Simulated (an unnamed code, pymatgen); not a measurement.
# Powder indexing, worked

The list is the powder pattern of one crystalline phase, taken with Cu Kα1 X-rays, λ = 1.54056 Å. Its formula is MgPbO2. Its calculated density is 6.80 g/cm³.

Calculated pattern (pymatgen): kinematic powder X-ray diffraction, neutral independent atoms without anomalous dispersion, Lorentz-polarisation factor of an unpolarised beam without monochromator, isotropic B of 0.24 Å² (Pb), 0.48 Å² (Mg) and 0.44 Å² (O). In this Laue class inequivalent planes fall at the same angle; a line is named by one strong member, which may differ between radiations. Listed are lines of intensity 1 or more between 0° and 80°.

| 2θ (°) | I |
| --- | --- |
| 13.986 | 89.8 |
| 28.186 | 34.1 |
| 30.079 | 67.2 |
| 33.312 | 100.0 |
| 41.690 | 58.2 |
| 42.845 | 5.6 |
| 53.235 | 33.0 |
| 53.415 | 21.5 |
| 55.502 | 17.7 |
| 58.286 | 4.2 |
| 61.482 | 22.4 |
| 62.525 | 8.2 |
| 64.424 | 15.5 |
| 66.982 | 12.3 |
| 69.954 | 12.2 |
| 70.779 | 8.1 |
| 74.997 | 1.6 |
| 78.782 | 10.3 |

**Task.** Index the lines, give the cell and say what the absences tell of the space group.

The lines index on hexagonal axes, where 1/d² = 4(h² + hk + k²)/(3a²) + l²/c². Least squares over the listed lines gives 4/(3a²) = 0.113479 and 1/c² = 0.024982 Å⁻².

| 2θ (°) | 1/d² obs | hkl | 1/d² calc |
| --- | --- | --- | --- |
| 13.986 | 0.02498 | 001 | 0.02498 |
| 28.186 | 0.09993 | 002 | 0.09993 |
| 30.079 | 0.11348 | 100 | 0.11348 |
| 33.312 | 0.13846 | 101 | 0.13846 |
| 41.690 | 0.21341 | 102 | 0.21341 |
| 42.845 | 0.22484 | 003 | 0.22484 |
| 53.235 | 0.33831 | 103 | 0.33832 |
| 53.415 | 0.34044 | 110 | 0.34044 |
| 55.502 | 0.36541 | 111 | 0.36542 |
| 58.286 | 0.39971 | 004 | 0.39971 |
| 61.482 | 0.44037 | 112 | 0.44036 |
| 62.525 | 0.45391 | 200 | 0.45392 |
| 64.424 | 0.47890 | 201 | 0.47890 |
| 66.982 | 0.51319 | 104 | 0.51319 |
| 69.954 | 0.55384 | 202 | 0.55384 |
| 70.779 | 0.56527 | 113 | 0.56527 |
| 74.997 | 0.62455 | 005 | 0.62455 |
| 78.782 | 0.67876 | 203 | 0.67875 |

Cell: a = 3.4278 Å, c = 6.3268 Å; volume 64.4 Å³.

In the true structure no condition holds for general hkl: the lattice is primitive. The space group sets no further condition on zones or rows. Absences alone leave P3, P-3, P312, P321, P3m1, P31m, P-31m, P-3m1, P6, P-6, P6/m, P622, P6mm, P-6m2, P-62m and P6/mmm; intensities must choose among them.

Z = ρV/(1.6605 M) = 6.80 × 64.4/(1.6605 × 263.50) = 1.00, so Z = 1.

The pattern was computed from this structure, MgPbO₂, P3m1 (no. 156):

| site | atom | x | y | z |
| --- | --- | --- | --- | --- |
| 1a | Pb | 0 | 0 | 0.0094 |
| 1c | Mg | 2/3 | 1/3 | 0.5057 |
| 1a | O | 0 | 0 | 0.4368 |
| 1c | O | 2/3 | 1/3 | 0.8265 |

A made-up structure: cell and coordinates come from a PBEsol relaxation of a made-up starting structure.

Wall times of the underlying runs (MgPbO2), all on 4 threads of Arm Neoverse V2, shared host:

| program | run | level | atoms | k-mesh | cutoff | wall time |
| --- | --- | --- | --- | --- | --- | --- |
| pymatgen | X-ray powder pattern | – | – | – | – | 1.1 s |
| unnamed code | cell relaxation | PBEsol | 4 | 8×8×5 | 420 eV | 13 s |

[A formula made up here can match a known compound.]
